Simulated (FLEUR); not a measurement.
# Re/1 ML Fe on Re(0001), fcc site, 2 substrate layers: which magnetic order is lowest, part 3 of 3

Wanted: the moments of Re/1 ML Fe on Re(0001), fcc site, 2 substrate layers and the energy of each order that was tried.

FLEUR MaX-R8.1; LDA (VWN); all-electron FLAPW film, Dirac cores, scalar-relativistic bands. The settings are cheaper than careful work needs.

So far. Step 3 (Start 2: antiferro q=(0,1/2,0) +-): It lies 11.6 meV a seeded atom under the first start, and its largest moment is 1.82 μB against 1.54 μB. Step 4 (Run 3 (no spin polarisation)): It lies 89.7 meV a seeded atom over the first start.

### 5. A faulty input

An input with a fault is tried, to see how the program answers.

Input file inp.xml:

```
<?xml version="1.0" encoding="UTF-8" standalone="no"?>
<fleurInput fleurInputVersion="0.39">
   <comment>
      FeRe3
   </comment>
   <calculationSetup>
      <cutoffs Kmax="3.6" Gmax="10.8" GmaxXC="10.8" numbands="0"/>
      <scfLoop itmax="60" minDistance="0.00002" maxIterBroyd="15" imix="Anderson" alpha="0.03" precondParam="0.0" spinf="2.0" sdNocoIR="T"/>
      <coreElectrons ctail="T" frcor="F" kcrel="0" coretail_lmax="0"/>
      <xcFunctional name="vwn" relativisticCorrections="F"/>
      <magnetism jspins="2"/>
      <soc l_soc="F" theta="0.0" phi="0.0" spav="F"/>
      <expertModes spex="0" secvar="F"/>
      <geometryOptimization l_f="F" forcealpha="1.0" forcemix="BFGS" epsdisp="0.00001" epsforce="0.00001"/>
      <ldaU l_linMix="F" mixParam="0.05" spinf="1.0"/>
   </calculationSetup>
   <cell>
      <bzIntegration valenceElectrons="61.0" mode="gauss" fermiSmearingEnergy="0.00183747">
         <kPointListSelection listName="default-1"/>
         <xi:include xmlns:xi="http://www.w3.org/2001/XInclude" href="kpts.xml"> </xi:include>
      </bzIntegration>
      <xi:include xmlns:xi="http://www.w3.org/2001/XInclude" href="sym.xml"> </xi:include>
      <filmLattice scale="1.0" dVac="17.71" dTilda="20.21">
         <bravaisMatrixFilm>
            <row-1>    5.2171559559627658    -0.0000000165162063</row-1>
            <row-2>   -2.6085779636761557     4.5181896016222423</row-2>
         </bravaisMatrixFilm>
         <vacuumEnergyParameters vacuum="1" spinUp="-.25" spinDown="-.25"/>
         <vacuumEnergyParameters vacuum="2" spinUp="-.25" spinDown="-.25"/>
      </filmLattice>
   </cell>
   <atomSpecies>
      <species name="Rhenium (Re)" element="Re" atomicNumber="75">
         <mtSphere radius="1.00" gridPoints="783" logIncrement="0.017"/>
         <atomicCutoffs lmax="8" lnonsphr="6"/>
         <electronConfig flipSpins="F">
            <coreConfig>(1s1/2) (2s1/2) (2p1/2) (2p3/2) (3s1/2) (3p1/2) (3p3/2) (4s1/2) (3d3/2) (3d5/2) (4p1/2) (4p3/2) (4d3/2) (4d5/2) (4f5/2) (4f7/2)</coreConfig>
            <valenceConfig>(5s1/2) (5p1/2) (5p3/2) (6s1/2) (5d3/2) (5d5/2)</valenceConfig>
            <stateOccupation state="(5d3/2)" spinUp="1.000000" spinDown="1.000000"/>
            <stateOccupation state="(5d5/2)" spinUp="1.500000" spinDown="1.500000"/>
         </electronConfig>
         <energyParameters s="6" p="6" d="5" f="5"/>
         <lo type="SCLO" l="0" n="5" eDeriv="0"/>
         <lo type="SCLO" l="1" n="5" eDeriv="0"/>
      </species>
      <species name="Iron (Fe) 2.800" element="Fe" atomicNumber="26">
         <mtSphere radius="1.00" gridPoints="783" logIncrement="0.016"/>
         <atomicCutoffs lmax="8" lnonsphr="6"/>
         <electronConfig flipSpins="F">
            <coreConfig>(1s1/2) (2s1/2) (2p1/2) (2p3/2)</coreConfig>
            <valenceConfig>(3s1/2) (3p1/2) (3p3/2) (4s1/2) (3d3/2) (3d5/2)</valenceConfig>
            <stateOccupation state="(3d3/2)" spinUp="1.4" spinDown="1.0"/>
            <stateOccupation state="(3d5/2)" spinUp="3.0" spinDown="0.6"/>
         </electronConfig>
         <energyParameters s="4" p="4" d="3" f="4"/>
         <lo type="SCLO" l="0" n="3" eDeriv="0"/>
         <lo type="SCLO" l="1" n="3" eDeriv="0"/>
      </species>
   </atomSpecies>
   <atomGroups>
      <atomGroup species="Rhenium (Re)">
         <filmPos label="                   1">.0000000000 .0000000000 -6.0840633897</filmPos>
         <force calculate="T" relaxXYZ="TTT"/>
      </atomGroup>
      <atomGroup species="Rhenium (Re)">
         <filmPos label="                   2">-1.000/3.000 1.000/3.000 -1.8716956545</filmPos>
         <force calculate="T" relaxXYZ="TTT"/>
      </atomGroup>
      <atomGroup species="Iron (Fe) 2.800">
         <filmPos label="                   3">1.000/3.000 -1.000/3.000 2.1061838676</filmPos>
         <force calculate="T" relaxXYZ="TTT"/>
      </atomGroup>
      <atomGroup species="Rhenium (Re)">
         <filmPos label="                   4">.0000000000 .0000000000 6.0840633897</filmPos>
         <force calculate="T" relaxXYZ="TTT"/>
      </atomGroup>
   </atomGroups>
   <output dos="F" band="F" slice="F">
      <bandDOS minEnergy="-.5*Htr" maxEnergy="0.5*Htr" sigma="0.015" storeEVData="T"/>
      <plotting iplot="0" polar="F">
         <plot TwoD="T" vec1="  1.0  0.0  0.0" vec2="  0.0  1.0  0.0" vec3="  0.0  0.0  1.0" zero="  0.0  0.0 -0.5" file="plot"/>
      </plotting>
      <moessbauerParams electricFieldGradient="F" isomerShift="F" coreHyperfine="F" valenceHyperfine="F"/>
   </output>
</fleurInput>
```

Input file crystal.txt:

```
FeRe3
&input film=T cartesian=F /
2.76080003766  -0.00000000874  0.00000000000
-1.38040001126  2.39092297175  0.00000000000
0.00000000000  0.00000000000  1.00000000000
1.8897261246
1.0 1.0 1.0

4
75 0.00000000000  0.00000000000  -6.08406338973
75 0.66666666667  0.33333333333  -1.87169565451
26 0.33333333333  0.66666666667  2.10618386761 : 2.800
75 0.00000000000  0.00000000000  6.08406338973

&kpt div1=6 div2=6 div3=1 gamma=T /
```

Command:

```console
> OMP_NUM_THREADS=1 inpgen -f crystal.txt > inpgen.log  # inp.xml is then edited as shown
> OMP_NUM_THREADS=4 fleur_MPI > fleur.log
```

What it wrote:

```text
[banner, memory and clock lines left out]
Welcome to FLEUR        (www.flapw.de)
      MaX-Release 8.1          (www.max-centre.eu)

 ========== k-point set info ==========
 Selected k-point list: default-1
 k-point list type: mesh
 6 x 6 x 1
 Number of k points: 7

 ------------Calculation Setup---------------------------
 Number of PE/node        :            1
 Number of OMP-threads    :            4
 Most efficient MPI parallelization for:
           1           7
 Additional eigenvalue parallelization possible
 Number of basis functions:          411
 Approximate size of matrices (H+S) per k-point:         0.005 GB
************FLEUR-Warning*****************
Error message: Too low eigenvalue detected
Error occurred in subroutine: fermi
Hint: If the lowest eigenvalue is more than 1Htr below the lowest energy parameter, you probably have picked up a ghoststate
Error from PE:0/1
*****************************************
Warnings not ignored. To make the warning nonfatal create a file 'JUDFT_WARN_ONLY' in the working directory or start FLEUR with the -warn_only command line option.
```

The job ended after 4.3 s (1 MPI rank of Intel Xeon 6975P-C (Granite Rapids), shared host; peak memory 0.14 GiB).

The run ended with an error.

The program's message: “Too low eigenvalue detected”

The fault in the input: spheres far too small.

Small spheres leave the sharp parts of the states to plane waves, which this Kmax can't hold, and cores leak out.

### 6. Energies of the orders

Free energies are divided by the number of seeded atoms, so that cells of unlike size compare. Wavevectors q in the names are fractions of the primitive cell's reciprocal vectors.

Orders:

```tsv
start	final state	typed order kept	energy over the lowest (meV a seeded atom)	largest sphere moment (μB)	net moment (μB a primitive cell)	mesh matched	CPU time (s)
ferro +	ferromagnetic, with opposed induced moments	yes	11.63	1.542	1.495	yes	93.76
antiferro q=(0,1/2,0) +-	antiferromagnetic	yes	0	1.816	0	yes	1195
no spin polarisation	non-magnetic	-	101.4	0	0	yes	35.25
```

### 7. Spin–orbit coupling, moments along z

Spin–orbit coupling ties the spins to the lattice and lets orbital moments form.

A new self-consistent run of the start antiferro q=(0,1/2,0) +-, with the moments along z. The k list default-1 (kpts.xml, not shown) is a Γ-centred 6×3×1 mesh.

Input file inp.xml:

```
<?xml version="1.0" encoding="UTF-8" standalone="no"?>
<fleurInput fleurInputVersion="0.39">
   <comment>
      FeRe3
   </comment>
   <calculationSetup>
      <cutoffs Kmax="3.6" Gmax="10.8" GmaxXC="10.8" numbands="282"/>
      <scfLoop itmax="120" minDistance="0.00002" maxIterBroyd="15" imix="Anderson" alpha="0.03" precondParam="0.0" spinf="2.0" sdNocoIR="T"/>
      <coreElectrons ctail="T" frcor="F" kcrel="0" coretail_lmax="0"/>
      <xcFunctional name="vwn" relativisticCorrections="F"/>
      <magnetism jspins="2"/>
      <soc l_soc="T" theta="0.0" phi="0.0" spav="F"/>
      <expertModes spex="0" secvar="F"/>
      <geometryOptimization l_f="F" forcealpha="1.0" forcemix="BFGS" epsdisp="0.00001" epsforce="0.00001"/>
      <ldaU l_linMix="F" mixParam="0.05" spinf="1.0"/>
   </calculationSetup>
   <cell>
      <bzIntegration valenceElectrons="122.0" mode="gauss" fermiSmearingEnergy="0.00183747">
         <kPointListSelection listName="default-1"/>
         <xi:include xmlns:xi="http://www.w3.org/2001/XInclude" href="kpts.xml"> </xi:include>
      </bzIntegration>
      <xi:include xmlns:xi="http://www.w3.org/2001/XInclude" href="sym.xml"> </xi:include>
      <filmLattice scale="1.0" dVac="17.71" dTilda="20.21">
         <bravaisMatrixFilm>
            <row-1>    5.2171558847956803     0.0000000000000000</row-1>
            <row-2>   -5.2171558847956803     9.0363793100140111</row-2>
         </bravaisMatrixFilm>
         <vacuumEnergyParameters vacuum="1" spinUp="-.25" spinDown="-.25"/>
         <vacuumEnergyParameters vacuum="2" spinUp="-.25" spinDown="-.25"/>
      </filmLattice>
   </cell>
   <atomSpecies>
      <species name="Rhenium (Re)" element="Re" atomicNumber="75">
         <mtSphere radius="2.37" gridPoints="783" logIncrement="0.017"/>
         <atomicCutoffs lmax="8" lnonsphr="6"/>
         <electronConfig flipSpins="F">
            <coreConfig>(1s1/2) (2s1/2) (2p1/2) (2p3/2) (3s1/2) (3p1/2) (3p3/2) (4s1/2) (3d3/2) (3d5/2) (4p1/2) (4p3/2) (4d3/2) (4d5/2) (4f5/2) (4f7/2)</coreConfig>
            <valenceConfig>(5s1/2) (5p1/2) (5p3/2) (6s1/2) (5d3/2) (5d5/2)</valenceConfig>
            <stateOccupation state="(5d3/2)" spinUp="1.000000" spinDown="1.000000"/>
            <stateOccupation state="(5d5/2)" spinUp="1.500000" spinDown="1.500000"/>
         </electronConfig>
         <energyParameters s="6" p="6" d="5" f="5"/>
         <lo type="SCLO" l="0" n="5" eDeriv="0"/>
         <lo type="SCLO" l="1" n="5" eDeriv="0"/>
      </species>
      <species name="Iron (Fe) 2.800" element="Fe" atomicNumber="26">
         <mtSphere radius="2.37" gridPoints="783" logIncrement="0.016"/>
         <atomicCutoffs lmax="8" lnonsphr="6"/>
         <electronConfig flipSpins="F">
            <coreConfig>(1s1/2) (2s1/2) (2p1/2) (2p3/2)</coreConfig>
            <valenceConfig>(3s1/2) (3p1/2) (3p3/2) (4s1/2) (3d3/2) (3d5/2)</valenceConfig>
            <stateOccupation state="(3d3/2)" spinUp="1.4" spinDown="1.0"/>
            <stateOccupation state="(3d5/2)" spinUp="3.0" spinDown="0.6"/>
         </electronConfig>
         <energyParameters s="4" p="4" d="3" f="4"/>
         <lo type="SCLO" l="0" n="3" eDeriv="0"/>
         <lo type="SCLO" l="1" n="3" eDeriv="0"/>
      </species>
      <species name="Iron (Fe) -2.800" element="Fe" atomicNumber="26">
         <mtSphere radius="2.37" gridPoints="783" logIncrement="0.016"/>
         <atomicCutoffs lmax="8" lnonsphr="6"/>
         <electronConfig flipSpins="F">
            <coreConfig>(1s1/2) (2s1/2) (2p1/2) (2p3/2)</coreConfig>
            <valenceConfig>(3s1/2) (3p1/2) (3p3/2) (4s1/2) (3d3/2) (3d5/2)</valenceConfig>
            <stateOccupation state="(3d3/2)" spinUp="1.0" spinDown="1.4"/>
            <stateOccupation state="(3d5/2)" spinUp="0.6" spinDown="3.0"/>
         </electronConfig>
         <energyParameters s="4" p="4" d="3" f="4"/>
         <lo type="SCLO" l="0" n="3" eDeriv="0"/>
         <lo type="SCLO" l="1" n="3" eDeriv="0"/>
      </species>
   </atomSpecies>
   <atomGroups>
      <atomGroup species="Rhenium (Re)">
         <filmPos label="                   1">.0000000000 .0000000000 -6.0840633897</filmPos>
         <force calculate="T" relaxXYZ="TTT"/>
      </atomGroup>
      <atomGroup species="Rhenium (Re)">
         <filmPos label="                   2">.0000000000 1.000/2.000 -6.0840633897</filmPos>
         <force calculate="T" relaxXYZ="TTT"/>
      </atomGroup>
      <atomGroup species="Rhenium (Re)">
         <filmPos label="                   3">-1.000/3.000 1.000/6.000 -1.8716956545</filmPos>
         <force calculate="T" relaxXYZ="TTT"/>
      </atomGroup>
      <atomGroup species="Rhenium (Re)">
         <filmPos label="                   4">-1.000/3.000 -1.000/3.000 -1.8716956545</filmPos>
         <force calculate="T" relaxXYZ="TTT"/>
      </atomGroup>
      <atomGroup species="Iron (Fe) 2.800">
         <filmPos label="                   5">1.000/3.000 1.000/3.000 2.1061838676</filmPos>
         <force calculate="T" relaxXYZ="TTT"/>
      </atomGroup>
      <atomGroup species="Iron (Fe) -2.800">
         <filmPos label="                   6">1.000/3.000 -1.000/6.000 2.1061838676</filmPos>
         <force calculate="T" relaxXYZ="TTT"/>
      </atomGroup>
      <atomGroup species="Rhenium (Re)">
         <filmPos label="                   7">.0000000000 .0000000000 6.0840633897</filmPos>
         <force calculate="T" relaxXYZ="TTT"/>
      </atomGroup>
      <atomGroup species="Rhenium (Re)">
         <filmPos label="                   8">.0000000000 1.000/2.000 6.0840633897</filmPos>
         <force calculate="T" relaxXYZ="TTT"/>
      </atomGroup>
   </atomGroups>
   <output dos="F" band="F" slice="F">
      <bandDOS minEnergy="-.5*Htr" maxEnergy="0.5*Htr" sigma="0.015" storeEVData="T"/>
      <plotting iplot="0" polar="F">
         <plot TwoD="T" vec1="  1.0  0.0  0.0" vec2="  0.0  1.0  0.0" vec3="  0.0  0.0  1.0" zero="  0.0  0.0 -0.5" file="plot"/>
      </plotting>
      <moessbauerParams electricFieldGradient="F" isomerShift="F" coreHyperfine="F" valenceHyperfine="F"/>
   </output>
</fleurInput>
```

Input file crystal.txt:

```
FeRe3
&input film=T cartesian=F /
2.76080000000  0.00000000000  0.00000000000
-2.76080000000  4.78184600000  0.00000000000
0.00000000000  0.00000000000  1.00000000000
1.8897261246
1.0 1.0 1.0

8
75 0.00000000000  0.00000000000  -6.08406338973
75 0.00000000000  0.50000000000  -6.08406338973
75 0.66666650000  0.16666650000  -1.87169565451
75 0.66666650000  0.66666650000  -1.87169565451
26 0.33333350000  0.33333350000  2.10618386761 : 2.800
26 0.33333350000  0.83333350000  2.10618386761 : -2.800
75 0.00000000000  0.00000000000  6.08406338973
75 0.00000000000  0.50000000000  6.08406338973

&soc 0.0000000 0.0000000 /
&kpt div1=6 div2=3 div3=1 gamma=T /
```

Command:

```console
> OMP_NUM_THREADS=1 inpgen -f crystal.txt > inpgen.log  # inp.xml is then edited as shown
> OMP_NUM_THREADS=1 mpirun -n 4 fleur_MPI > fleur.log
```

What it wrote:

```text
[banner, memory and clock lines left out]
Welcome to FLEUR        (www.flapw.de)
      MaX-Release 8.1          (www.max-centre.eu)

 ========== k-point set info ==========
 Selected k-point list: default-1
 k-point list type: mesh
 0 x 0 x 0
 Number of k points: 20

 [... set-up left out ...]
 Iteration:     1   Distance:      27.54179065 me/bohr^3
 Iteration:     2   Distance:      17.57085731 me/bohr^3
 Iteration:     3   Distance:      15.35835583 me/bohr^3
 Iteration:     4   Distance:      13.46709761 me/bohr^3
 Iteration:     5   Distance:      10.65088670 me/bohr^3
 Iteration:     6   Distance:       7.12102724 me/bohr^3
 Iteration:     7   Distance:       7.19300107 me/bohr^3
 Iteration:     8   Distance:       5.74159118 me/bohr^3
 Iteration:     9   Distance:       3.46200606 me/bohr^3
 Iteration:    10   Distance:       2.91532856 me/bohr^3
[... 44 iterations left out ...]
 Iteration:    55   Distance:       0.00009748 me/bohr^3
 Iteration:    56   Distance:       0.00005861 me/bohr^3
 Iteration:    57   Distance:       0.00004698 me/bohr^3
 Iteration:    58   Distance:       0.00006563 me/bohr^3
 Iteration:    59   Distance:       0.00005457 me/bohr^3
 Iteration:    60   Distance:       0.00003594 me/bohr^3
 Iteration:    61   Distance:       0.00003138 me/bohr^3
 Iteration:    62   Distance:       0.00003001 me/bohr^3
 Iteration:    63   Distance:       0.00002113 me/bohr^3
 Iteration:    64   Distance:       0.00001593 me/bohr^3

 ********************************************************************
 Run finished successfully
 Stop message:
   all done
 ********************************************************************

--- out.xml (last complete iteration) ---
<iteration numberForCurrentRun="   64" overallNumber="   64">
         [... left out ...]
         <FermiEnergy value="-0.2121934154" units="Htr"/>
         [... left out ...]
         <coreStates atomType="     7" atomicNumber=" 75" spin="1" kinEnergy="   9372.0568603811" eigValSum="  -5131.9546624300" lostElectrons=" 0.002520">
            <state n="1" l="0" j="0.5" energy="-2627.7515588474" weight="1.0000000000"/>
            <state n="2" l="0" j="0.5" energy="-455.3512169135" weight="1.0000000000"/>
            <state n="2" l="1" j="0.5" energy="-435.8087233377" weight="1.0000000000"/>
[... rest left out ...]
```

It took 17 min on 4 MPI ranks; peak memory 1.9 GiB; 70 min of CPU time.

Spin moment in the muffin-tin sphere by atom:

```tsv
atom	spin moment in the muffin-tin sphere (μB)
Re1	0.03
Re2	-0.03
Re3	-0.03
Re4	0.03
Fe5	1.81
Fe6	-1.81
Re7	-0.01
Re8	0.01
```

Read from the output:

- free energy: -2797108.1464 eV
- program's band gap on this mesh (in a metal only a level spacing): 0 eV
- magnetization: 0 μB
- final state: antiferromagnetic
- orbital moment along the spin: 0.07528 μB

Orbital moment in the sphere, along the spin axis by atom:

```tsv
atom	orbital moment in the sphere, along the spin axis (μB)
Re1	0.0003
Re2	-0.0003
Re3	-0.0041
Re4	0.0041
Fe5	0.0753
Fe6	-0.0753
Re7	-0.0084
Re8	0.0084
```

### 8. Summary of results

| Property | Result |
| --- | --- |
| lowest state found | antiferromagnetic (typed antiferro q=(0,1/2,0) +-) |
| largest site spin moment | 1.82 μB |
| next finished state | ferromagnetic, with opposed induced moments, 11.6 meV a seeded atom higher |
| energy gained by spin polarisation | 101 meV a seeded atom |
| orbital moment on the atom of largest spin, along its spin (spin–orbit run) | 0.0753 μB |

The lowest state found is antiferromagnetic, reached from the start antiferro q=(0,1/2,0) +-, with moments up to 1.82 μB. The next finished state costs 12 meV a seeded atom. Forming the largest moments gains far more than ordering them, so they should outlast the ordering temperature. The orbital moment is parallel to the spin. This is the lowest of 3 finished starts, no proof of the ground state. The smearing is not Fermi–Dirac, so its width is no temperature. Core electrons leak out of the spheres (0.031 e), which costs some accuracy. A substrate of 2 unrelaxed layers is a model; thickness and relaxation can move these numbers.

[Logs and program files are shortened in this print: banners, set-up blocks, solver, clock and traceback lines can be left out without a mark of their own.]

[Logs are printed without paths, hosts, clocks, repeated set-up lines and the standing remarks that a program may print on its own settings, such as how far it seeks lower states.]

[Hosts, paths, dates, database ids (printed as entryN), source tags and the programs' standing remarks are cut or masked in the printed files.]

[Where a cell is said to come from a database of computed structures, the database is the Materials Project.]
